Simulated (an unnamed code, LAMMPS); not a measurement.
# Al55Cu45 (at. %) with crystalline order left by the classical run (74 atoms): cheaper and dearer calculations compared, part 2 of 3

One fixed geometry of Al55Cu45 (at. %) with crystalline order left by the classical run (74 atoms) is solved on a ladder of settings. A setting counts as converged where the r.m.s. difference of forces stays under 1 % of the r.m.s. force.

unnamed code; Kohn-Sham DFT, PBE, PAW (set soft_2), plane waves.

The cell: 41 Al and 33 Cu. The quench rate of 5 K/ps is many orders above laboratory rates. The network of bonds at the start is that of the classical potential that made the cell.

So far. Step 4 (Functional RPBE): Forces differ from the reference by 29 meV/Å r.m.s., 6.5 % of their size; the pressure by +2.7 GPa.

## Step 5: Support functions low

With localised support functions most steps grow linearly with size, though the diagonalisation grows faster unless the density matrix is cut; this run measures error and cost at this size. The level low gives here a grid of 48×48×48 points and a radius of 3.74 Å.

This step: Kohn-Sham DFT, PBE, PAW (set soft_2), localised support functions (low) (unnamed code).

Input file input.yaml:

```yaml
crystal:
  lattice:
    - [10.23077, 0.0, 0.0]
    - [0.0, 10.23077, 0.0]
    - [0.0, 0.0, 10.23077]
  atoms:
    [... the 74 atom lines of step 3 ...]
kpoints:
  mp_grid: { grid: [2, 2, 2] }
hamiltonian:
  xc: pbe
scf:
  occupations: { method: fermi_dirac, width: 0.1 }
  eigensolver: { kind: { support_functions: { accuracy: low } } }
  max_iter: 150
output:
  forces: true
  stress: true
```

Command:

```bash
dft run input.yaml --threads 4 --pin off --max-ram 8192MiB --backend cpu --events-out ev --progress --plain --runs-dir out
```

Numbers of over 12 decimals in the logs are rounded to 6 here.

Log:

```text
Warning: scf.eigensolver.kind.support_functions: disabling space-group detection — the functions' gradient is summed over unrotated k-points, so no spatial operation reduces the k-mesh or symmetrises the density; time reversal is kept, so that k and −k are solved as one point where they differ and the mesh holds both, and exact exchange and, on two spinor components, a DFT+U term hold to it where the run has them: [...]
settings of this run that can trade accuracy for cost: scf.eigensolver.kind.support_functions; scf.eigensolver.kind.support_functions.accuracy: low [...]
[...]
Crystal: 74 atoms, lattice volume = 1070.841 Å³
Basis set: ecut = 420 eV, 20863 PW (Γ), exchange–correlation on 144×144×144 points (8 copies of the dense FFT grid, shifted against one another)
Bands: 450, of which v1, the nominal top of the filled ones, is band 375 counted from 1 (374 counted from 0)
Symmetry: 1 space group operations
k-points: 8
[...]
Eigensolver: Support functions (low, 48×48×48 points, laid for a spacing of at most 0.228497 Å, radius 3.743315 Å, 1 species' potentials softened for the grid, 2 wholly corrected for its errors in the mean over positions, 2 with the egg-box correction, energy correction by stochastic trace)
[...]
SCF iter   1: F=—  HF=-240729.129660 eV  |F-HF|=—  |Δ(HF+E_count)|=         —  Δρ=3.15e-1  dr2=9.99e2  ethr=1.00e-1
[...]
SCF iter  14: F=—  HF=-240670.019801 eV  |F-HF|=—  |Δ(HF+E_count)|=   3.79e-3  Δρ=4.61e-5  dr2=1.52e-5  ethr=1.06e-8  κ⁻¹=8.7e-7(r=7)
SCF iter  15: F=-240670.023091 eV  HF=-240670.023091 eV  |F-HF|=4.85e-7  |Δ(HF+E_count)|=   3.29e-3  Δρ=7.46e-6  dr2=4.08e-7  ethr=2.02e-9
SCF 1 converged in 15 iterations: F = -240670.088046 eV  dr2 = 4.08e-7
[...]
SCF converged after 15 iterations
Stability not checked: this state was not tested for a lower state beside it, because the mixer in use, unlike msr1, does not test its closes by its own steps (another_mixer; see scf.mixing.algorithm and scf.lower_state_search)
Free energy (F): -240670.088046 eV
[...]
Internal energy: -240669.247818 eV  (E = F + TS)
E sigma→0 (E₀):  -240669.667932 eV
Entropy (-TS):   -0.840227 eV (-11.354 meV/atom)
Fermi energy:    11.266372 eV
[...]
Σ components = -240670.088046   (vs F -240670.088046, Δ=0.00e0)
--- Forces (eV/Å), atoms counted from 1 ---
  atom   1  Al    -0.50672837     0.12034521    -0.54806589
  atom   2  Al    -0.73552912     0.00702416     0.61535725
  atom   3  Al     1.09993639    -0.01286206    -0.73743865
  atom   4  Al     0.13986745    -0.04360813    -0.71400847
[...]
atom  74  Cu    -0.33560349    -0.10848795    -0.11121167
  max |Σ_I F_I| component: 8.78e-3 eV/Å
--- Stress (GPa, compression-positive) ---
        0.161379       0.244402      -0.531399
        0.244404       0.747243       0.478498
       -0.531398       0.478499      -0.826806
  P = ⅓ Tr σ = 0.0273 GPa (0.273 kbar)
--- Band table (eV; the first three rows and the last of 8) ---
[...]
guard bands above this table: 59 of the run's 450 bands (output.publish_guard_bands: true publishes all)
[...]
```

Elapsed: 3.1 min, on 4 threads of Arm Neoverse V1, shared host; peak memory 2.3 GiB.

The program notes that the band table was not solved further than the SCF left it, the correction for the support functions is uncertain and it switched symmetry off.

Keys that differ from the reference: support_functions.accuracy = "low" and scf.max_iter = 150.

Forces differ from the reference by 1.0 meV/Å r.m.s., 0.23 % of their size, well within a tolerance of 1 %; the energy by -1.8 meV/atom. The two runs also began from different starting densities, which bears on cycles and time.

## Step 6: Dispersion D4

Semilocal functionals miss long-range dispersion, so a term for it is added. Such a term doesn't depend on the density, so the levels stay.

This step: Kohn-Sham DFT, PBE+D4, PAW (set soft_2), plane waves (unnamed code).

input.yaml, the sections that differ from step 5:

```yaml
hamiltonian:
  xc: pbe
  dispersion: d4
scf:
  occupations: { method: fermi_dirac, width: 0.1 }
output:
  forces: true
  stress: true
  populations: true
  dos:
    method: { smearing: { sigma: 0.1 } }
    de: 0.1
    projected: { site_lists: { Al: [Al], Cu: [Cu] } }
  eigenvalues: true
# crystal, kpoints: as in step 5
```

Log:

```text
[...]
Crystal: 74 atoms, lattice volume = 1070.841 Å³
Basis set: ecut = 420 eV, 20863 PW (Γ), exchange–correlation on 144×144×144 points (8 copies of the dense FFT grid, shifted against one another)
Bands: 450, of which v1, the nominal top of the filled ones, is band 375 counted from 1 (374 counted from 0)
Symmetry: 1 space group operations
[...]
k-points: 8
[...]
SCF iter   1: F=—  HF=-240701.037805 eV  |F-HF|=—  |Δ(HF+E_count)|=         —  Δρ=2.79e-3  dr2=1.34e-1  ethr=1.77e-3  ⟨swp⟩=5.5  Hψ=13769  notcnv=0  defer=193
[...]
SCF iter   9: F=—  HF=-240701.025789 eV  |F-HF|=—  |Δ(HF+E_count)|=   2.99e-7  Δρ=8.04e-6  dr2=6.87e-7  ethr=2.35e-10  ⟨swp⟩=2.0  Hψ=6360  notcnv=0  defer=200
SCF iter  10: F=-240701.025789 eV  HF=-240701.025789 eV  |F-HF|=3.15e-8  |Δ(HF+E_count)|=   8.74e-8  Δρ=1.30e-6  dr2=4.82e-8  ethr=1.33e-11  ⟨swp⟩=8.6  Hψ=17004  notcnv=0
SCF 1 converged in 10 iterations: F = -240701.025789 eV  dr2 = 4.82e-8
[...]
SCF converged after 10 iterations
Free energy (F): -240701.025789 eV
[...]
Internal energy: -240700.184530 eV  (E = F + TS)
E sigma→0 (E₀):  -240700.605159 eV
Entropy (-TS):   -0.841259 eV (-11.368 meV/atom)
Fermi energy:    11.267026 eV
[...]
Σ components = -240701.025789   (vs F -240701.025789, Δ=0.00e0)
--- Forces (eV/Å), atoms counted from 1 ---
  atom   1  Al    -0.49860445     0.12224963    -0.54856782
  atom   2  Al    -0.72534624     0.00750399     0.61874795
  atom   3  Al     1.09499394    -0.01337484    -0.73517313
  atom   4  Al     0.14865480    -0.04538499    -0.71819485
[...]
atom  74  Cu    -0.33038195    -0.11048722    -0.11655109
  max |Σ_I F_I| component: 5.06e-5 eV/Å
--- Stress (GPa, compression-positive) ---
       -4.240947       0.245347      -0.528485
        0.245347      -3.632478       0.476763
       -0.528485       0.476763      -5.227311
  P = ⅓ Tr σ = -4.3669 GPa (-43.669 kbar)
--- Band table (eV; the first three rows and the last of 8) ---
[...]
--- Löwdin populations: 74 sites ---
  site symbol       q [e]
     0     Al      3.2472
     1     Al      3.3520
     2     Al      3.1657
[...]
73     Cu     18.4141
  spilling = 0.007233 (of n_electrons = 750.000000)
```

Wall time 3.6 min (4 threads); peak memory 5.9 GiB.

Forces differ from the reference by 5.5 meV/Å r.m.s., 1.3 % of their size; the pressure by -4.4 GPa.

## Step 7: Cutoff 500 eV

A higher cutoff tests whether the basis of the reference is converged. It goes from 420 to 500 eV.

This step: Kohn-Sham DFT, PBE, PAW (set soft_2), plane waves (unnamed code).

Edit input.yaml of step 6 so:

```diff
@@ -11,3 +11,2 @@
   xc: pbe
-  dispersion: d4
 scf:
@@ -19,3 +18,3 @@
   dos:
-    method: { smearing: { sigma: 0.1 } }
+    method: { smearing: { sigma: 0.15 } }
     de: 0.1
@@ -23 +22,3 @@
   eigenvalues: true
+basis:
+  ecutwfc: "500 eV"
```

Log:

```text
[...]
Crystal: 74 atoms, lattice volume = 1070.841 Å³
Basis set: ecut = 500 eV, 27201 PW (Γ), exchange–correlation on 150×150×150 points (8 copies of the dense FFT grid, shifted against one another)
Bands: 450, of which v1, the nominal top of the filled ones, is band 375 counted from 1 (374 counted from 0)
Symmetry: 1 space group operations
[...]
k-points: 8
[...]
SCF iter   1: F=—  HF=-240670.064390 eV  |F-HF|=—  |Δ(HF+E_count)|=         —  Δρ=2.83e-3  dr2=1.36e-1  ethr=1.77e-3  ⟨swp⟩=5.5  Hψ=13760  notcnv=0  defer=192
[...]
SCF iter   9: F=—  HF=-240670.049933 eV  |F-HF|=—  |Δ(HF+E_count)|=   2.00e-7  Δρ=8.31e-6  dr2=7.12e-7  ethr=2.25e-10  ⟨swp⟩=2.0  Hψ=6361  notcnv=0  defer=201
SCF iter  10: F=-240670.049933 eV  HF=-240670.049933 eV  |F-HF|=3.82e-8  |Δ(HF+E_count)|=   9.83e-8  Δρ=1.59e-6  dr2=5.57e-8  ethr=1.33e-11  ⟨swp⟩=8.4  Hψ=15063  notcnv=0
SCF 1 converged in 10 iterations: F = -240670.049933 eV  dr2 = 5.57e-8
[...]
SCF converged after 10 iterations
Free energy (F): -240670.049933 eV
[...]
Internal energy: -240669.208697 eV  (E = F + TS)
E sigma→0 (E₀):  -240669.629315 eV
Entropy (-TS):   -0.841236 eV (-11.368 meV/atom)
Fermi energy:    11.265945 eV
[...]
Σ components = -240670.049933   (vs F -240670.049933, Δ=0.00e0)
--- Forces (eV/Å), atoms counted from 1 ---
  atom   1  Al    -0.50657896     0.12049233    -0.54776690
  atom   2  Al    -0.73617423     0.00797815     0.61516372
  atom   3  Al     1.09963883    -0.01192961    -0.73685044
  atom   4  Al     0.13919162    -0.04411904    -0.71395650
[...]
atom  74  Cu    -0.33601004    -0.10850579    -0.11069100
  max |Σ_I F_I| component: 5.90e-5 eV/Å
--- Stress (GPa, compression-positive) ---
        0.142094       0.243972      -0.531560
        0.243972       0.727006       0.477901
       -0.531560       0.477901      -0.847008
  P = ⅓ Tr σ = 0.0074 GPa (0.074 kbar)
--- Band table (eV; the first three rows and the last of 8) ---
[...]
--- Löwdin populations: 74 sites ---
  site symbol       q [e]
     0     Al      3.2472
     1     Al      3.3520
     2     Al      3.1656
[...]
73     Cu     18.4140
  spilling = 0.007239 (of n_electrons = 750.000000)
```

Wall time 4.6 min (4 threads); peak memory 6.2 GiB.

Forces differ from the reference by 0.49 meV/Å r.m.s., 0.11 % of their size, well within a tolerance of 1 %; the energy by -1.3 meV/atom.

## Step 8: Support functions medium

The level medium is asked for. Here it resolves to the same grid and radius as in the run with support functions low, so the basis is not new.

This step: Kohn-Sham DFT, PBE, PAW (set soft_2), localised support functions (medium) (unnamed code).

input.yaml, the sections that differ from step 7:

```yaml
scf:
  occupations: { method: fermi_dirac, width: 0.1 }
  eigensolver: { kind: { support_functions: { accuracy: medium } } }
  max_iter: 150
output:
  forces: true
  stress: true
# crystal, kpoints, hamiltonian: as in step 7
# basis: removed
```

Log:

```text
[...]
Crystal: 74 atoms, lattice volume = 1070.841 Å³
Basis set: ecut = 420 eV, 20863 PW (Γ), exchange–correlation on 144×144×144 points (8 copies of the dense FFT grid, shifted against one another)
Bands: 450, of which v1, the nominal top of the filled ones, is band 375 counted from 1 (374 counted from 0)
Symmetry: 1 space group operations
k-points: 8
[...]
Eigensolver: Support functions (medium, 48×48×48 points, laid for a spacing of at most 0.228497 Å, radius 3.743315 Å, 1 species' potentials softened for the grid, 2 wholly corrected for its errors in the mean over positions, 2 with the egg-box correction, energy correction by stochastic trace)
[...]
SCF iter   1: F=—  HF=-240729.129660 eV  |F-HF|=—  |Δ(HF+E_count)|=         —  Δρ=3.15e-1  dr2=9.99e2  ethr=1.00e-1
[...]
SCF iter  14: F=—  HF=-240670.019801 eV  |F-HF|=—  |Δ(HF+E_count)|=   3.79e-3  Δρ=4.61e-5  dr2=1.52e-5  ethr=1.06e-8  κ⁻¹=8.7e-7(r=7)
SCF iter  15: F=-240670.023091 eV  HF=-240670.023091 eV  |F-HF|=4.85e-7  |Δ(HF+E_count)|=   3.29e-3  Δρ=7.46e-6  dr2=4.08e-7  ethr=2.02e-9
SCF 1 converged in 15 iterations: F = -240670.088046 eV  dr2 = 4.08e-7
[...]
SCF converged after 15 iterations
[...]
Free energy (F): -240670.088046 eV
[...]
Internal energy: -240669.247818 eV  (E = F + TS)
E sigma→0 (E₀):  -240669.667932 eV
Entropy (-TS):   -0.840227 eV (-11.354 meV/atom)
Fermi energy:    11.266372 eV
[...]
Σ components = -240670.088046   (vs F -240670.088046, Δ=0.00e0)
--- Forces (eV/Å), atoms counted from 1 ---
  atom   1  Al    -0.50672837     0.12034521    -0.54806589
  atom   2  Al    -0.73552912     0.00702416     0.61535725
  atom   3  Al     1.09993639    -0.01286206    -0.73743865
  atom   4  Al     0.13986745    -0.04360813    -0.71400847
[...]
atom  74  Cu    -0.33560349    -0.10848795    -0.11121167
  max |Σ_I F_I| component: 8.78e-3 eV/Å
--- Stress (GPa, compression-positive) ---
        0.161379       0.244402      -0.531399
        0.244404       0.747243       0.478498
       -0.531398       0.478499      -0.826806
  P = ⅓ Tr σ = 0.0273 GPa (0.273 kbar)
--- Band table (eV; the first three rows and the last of 8) ---
[...]
```

It took 3.1 min on 4 threads; peak memory 2.3 GiB.

Keys that differ from the reference: support_functions.accuracy = "medium" and scf.max_iter = 150.

Forces differ from the reference by 1.0 meV/Å r.m.s., 0.23 % of their size, well within a tolerance of 1 %; the energy by -1.8 meV/atom. The two runs also began from different starting densities, which bears on cycles and time.

## Step 9: Cutoff 250 eV

A lower cutoff means fewer plane waves; the question is what that does to the forces. It goes from 420 to 250 eV.

This step: Kohn-Sham DFT, PBE, PAW (set soft_2), plane waves (unnamed code).

input.yaml, the sections that differ from step 8:

```yaml
scf:
  occupations: { method: fermi_dirac, width: 0.1 }
output:
  forces: true
  stress: true
  populations: true
  dos:
    method: { smearing: { sigma: 0.15 } }
    de: 0.1
    projected: { site_lists: { Al: [Al], Cu: [Cu] } }
  eigenvalues: true
basis:
  ecutwfc: "250 eV"
# crystal, kpoints, hamiltonian: as in step 8
```

Log:

```text
Warning: basis.ecutwfc = 250 eV is below the records' recommended 420 eV, and the density's cutoff is lower with it unless basis.ecutrho_ratio is high enough to keep the records' density cutoff: compare with a run at a higher cutoff
[...]
Crystal: 74 atoms, lattice volume = 1070.841 Å³
Basis set: ecut = 250 eV, 9627 PW (Γ), exchange–correlation on 108×108×108 points (8 copies of the dense FFT grid, shifted against one another)
Bands: 450, of which v1, the nominal top of the filled ones, is band 375 counted from 1 (374 counted from 0)
Symmetry: 1 space group operations
[...]
k-points: 8
[...]
SCF iter   1: F=—  HF=-240591.212164 eV  |F-HF|=—  |Δ(HF+E_count)|=         —  Δρ=3.00e-2  dr2=3.76e0  ethr=1.77e-3  ⟨swp⟩=5.5  Hψ=13426  notcnv=0  defer=196
[...]
SCF iter  11: F=-240582.535865 eV  HF=-240582.535865 eV  |F-HF|=2.17e-8  |Δ(HF+E_count)|=   5.12e-9  Δρ=1.71e-6  dr2=2.40e-8  ethr=1.33e-11  ⟨swp⟩=9.8  Hψ=14180  notcnv=0
SCF 1 converged in 11 iterations: F = -240582.535865 eV  dr2 = 2.40e-8
[...]
SCF converged after 11 iterations
Free energy (F): -240582.535865 eV
[...]
Internal energy: -240581.711014 eV  (E = F + TS)
E sigma→0 (E₀):  -240582.123439 eV
Entropy (-TS):   -0.824852 eV (-11.147 meV/atom)
Fermi energy:    11.179340 eV
[...]
--- Forces (eV/Å), atoms counted from 1 ---
  atom   1  Al    -0.46862277     0.17892244    -0.51175736
  atom   2  Al    -0.59612914    -0.04306486     0.55300111
  atom   3  Al     1.08428941    -0.02403077    -0.75886794
  atom   4  Al     0.13581127    -0.01517804    -0.62874179
  atom   5  Al    -0.51448513     0.04031877     0.76193882
  atom   6  Al    -0.34371251     0.01171346     0.34967123
  atom   7  Al     0.03567863    -0.09769772     0.53227492
  atom   8  Al     0.99671510    -1.08223423     0.42294995
  atom   9  Al     0.67021710     0.00511826    -0.42467292
  atom  10  Al    -0.86398205    -0.39448024    -0.08540084
  atom  11  Al    -0.01559694    -0.22834484    -0.11856971
  atom  12  Al    -0.51560384    -0.55821752    -0.36523681
  atom  13  Al     0.59915083    -0.22298139     0.18502601
  atom  14  Al    -0.40991875     0.09612793    -0.08084220
[...]
atom  73  Cu     0.18146043     0.04874509     0.07409213
  atom  74  Cu    -0.32657902    -0.07172864    -0.05431349
  max |Σ_I F_I| component: 3.64e-4 eV/Å
--- Stress (GPa, compression-positive) ---
        3.407517       0.232987      -0.475553
        0.232987       3.721937       0.436439
       -0.475553       0.436439       2.508509
  P = ⅓ Tr σ = 3.2127 GPa (32.127 kbar)
--- Band table (eV; the first three rows and the last of 8) ---
[...]
--- Löwdin populations: 74 sites ---
  site symbol       q [e]
     0     Al      3.2347
     1     Al      3.3324
     2     Al      3.1583
[...]
73     Cu     18.4350
  spilling = 0.007136 (of n_electrons = 750.000000)
```

It took 1.7 min on 4 threads; peak memory 4.9 GiB; 6.9 min of CPU time.

The program notes that the cutoff lies under the one recommended for these potentials.

Forces differ from the reference by 79 meV/Å r.m.s., 18 % of their size, far over a tolerance of 1 %; the energy by +1181 meV/atom and the pressure by +3.2 GPa. The setting is coarser than the default on purpose.

## Step 10: Γ point alone

Γ alone is the cheapest sampling; it is sound only if the cell is large enough.

input.yaml, the sections that differ from step 9:

```yaml
kpoints:
  mp_grid: { grid: [1, 1, 1] }
output:
  forces: true
  stress: true
  populations: intrinsic
  dos:
    method: { smearing: { sigma: 0.1 } }
    de: 0.1
    projected: { site_lists: { Al: [Al], Cu: [Cu] } }
  eigenvalues: true
# crystal, hamiltonian, scf: as in step 9
# basis: removed
```

Log:

```text
[...]
Crystal: 74 atoms, lattice volume = 1070.841 Å³
Basis set: ecut = 420 eV, 20863 PW (Γ), exchange–correlation on 144×144×144 points (8 copies of the dense FFT grid, shifted against one another)
Bands: 450, of which v1, the nominal top of the filled ones, is band 375 counted from 1 (374 counted from 0)
Symmetry: 1 space group operations
[...]
k-points: 1
[...]
SCF iter   1: F=—  HF=-240681.329454 eV  |F-HF|=—  |Δ(HF+E_count)|=         —  Δρ=7.66e-3  dr2=1.61e0  ethr=1.77e-3  ⟨swp⟩=5.0  Hψ=1673  notcnv=0  defer=30
[...]
SCF iter  12: F=-240681.089123 eV  HF=-240681.089123 eV  |F-HF|=5.99e-8  |Δ(HF+E_count)|=   1.98e-8  Δρ=2.15e-6  dr2=4.41e-8  ethr=1.33e-11  ⟨swp⟩=10.0  Hψ=1827  notcnv=0
SCF 1 converged in 12 iterations: F = -240681.089123 eV  dr2 = 4.41e-8
[...]
SCF converged after 12 iterations
Free energy (F): -240681.089123 eV
[...]
Internal energy: -240680.410088 eV  (E = F + TS)
E sigma→0 (E₀):  -240680.749606 eV
Entropy (-TS):   -0.679034 eV (-9.176 meV/atom)
Fermi energy:    10.946372 eV
[...]
--- Forces (eV/Å), atoms counted from 1 ---
  atom   1  Al    -0.58822961     0.08645715    -0.69402248
  atom   2  Al    -1.09162098     0.20532811     0.61070642
  atom   3  Al     1.07862350     0.07923168    -0.77456852
  atom   4  Al     0.08182168    -0.12757504    -0.89204604
  atom   5  Al    -0.74214247     0.12301101     0.74517104
  atom   6  Al    -0.52223484     0.19294328     0.33353402
  atom   7  Al    -0.05241398    -0.29281227     0.70932244
  atom   8  Al     0.90448205    -1.18935824     0.37171549
  atom   9  Al     0.79573413     0.09685648    -0.53153188
  atom  10  Al    -1.00991788    -0.58325326    -0.34754342
  atom  11  Al     0.00076190    -0.27009276    -0.12395699
  atom  12  Al    -0.62576014    -0.64323690    -0.11051773
  atom  13  Al     0.71163466    -0.32522923     0.44158347
  atom  14  Al    -0.50586913    -0.00320015    -0.18260820
[...]
atom  73  Cu     0.36052530     0.13514348    -0.04353086
  atom  74  Cu    -0.43621611    -0.03218238    -0.01811136
  max |Σ_I F_I| component: 1.88e-5 eV/Å
--- Stress (GPa, compression-positive) ---
        0.061821       0.325194      -0.624868
        0.325194      -0.853239      -0.333004
       -0.624868      -0.333004      -0.902681
  P = ⅓ Tr σ = -0.5647 GPa (-5.647 kbar)
--- Band table (eV) ---
[...]
--- intrinsic populations: 74 sites ---
  site symbol       q [e]
     0     Al      3.2839
     1     Al      3.4727
     2     Al      3.1960
[...]
73     Cu     18.4709
  spilling = -0.000000 (of n_electrons = 750.000000)
```

It took 24 s on 4 threads; peak memory 1.6 GiB; 92 s of CPU time.

Forces differ from the reference by 127 meV/Å r.m.s., 29 % of their size, far over a tolerance of 1 %; the energy by -150 meV/atom and the pressure by -0.57 GPa. The setting is coarser than the default on purpose.

(Part 2 of 3 ends here.)

[Logs are printed without paths, hosts, clocks, repeated set-up lines and the standing remarks that a program may print on its own settings, such as how far it seeks lower states.]

[Hosts, paths, dates, database ids (printed as entryN), source tags and the programs' standing remarks are cut or masked in the printed files.]
